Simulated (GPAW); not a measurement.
```
! title: Hf2CO2 MXene monolayer: work function by functional and basis
! method: GPAW, PAW setups; slab in vacuum (and 2 further levels or steps)
! program: GPAW 26.7.0
! settings of one run: mode pw, cutoff 500 eV, PBE, k mesh (12, 12), fermi-dirac smearing, smearing width 0.05 eV, nbands 160, dipole on, probe 4.8 Å, vac 7 Å
! cost: 9 runs, 14 min in all on 1 thread of AMD EPYC 9R14 (Zen 4), shared host (the runs of this entry)
! notes: Work functions of a gapped slab move with the place of the Fermi level in the gap; over the runs without a planted fault the highest filled level on the mesh lies 5.27 (RPBE) to 5.91 eV (vdW-DF2) under the upper vacuum level. The layer’s cell and atoms come from the relaxation; spin-orbit coupling and temperature are left out.
! work function, upper and lower face (Fermi level placed in the gap by the smearing): 4.955 and 4.968 eV
! ionisation energy from the upper face (highest filled level on the mesh): 5.42 eV
! electron affinity from the upper face (lowest empty Kohn-Sham level on the mesh): 4.45 eV
! dipole along the normal: 5.2e-4 e Å
CELL_PARAMETERS angstrom
3.26022 0.00000 0.00000
-1.63011 2.82343 0.00000
0.00000 0.00000 18.65180
ATOMIC_POSITIONS crystal
O 0.33333 0.66667 0.37530
Hf 0.66667 0.33333 0.42593
C 0.00000 0.00000 0.50000
Hf 0.33333 0.66667 0.57407
O 0.66667 0.33333 0.62470
```

[Logs are printed without paths, hosts, clocks, repeated set-up lines and the standing remarks that a program may print on its own settings, such as how far it seeks lower states.]

[Hosts, paths, dates, database ids (printed as entryN), source tags and the programs' standing remarks are cut or masked in the printed files.]
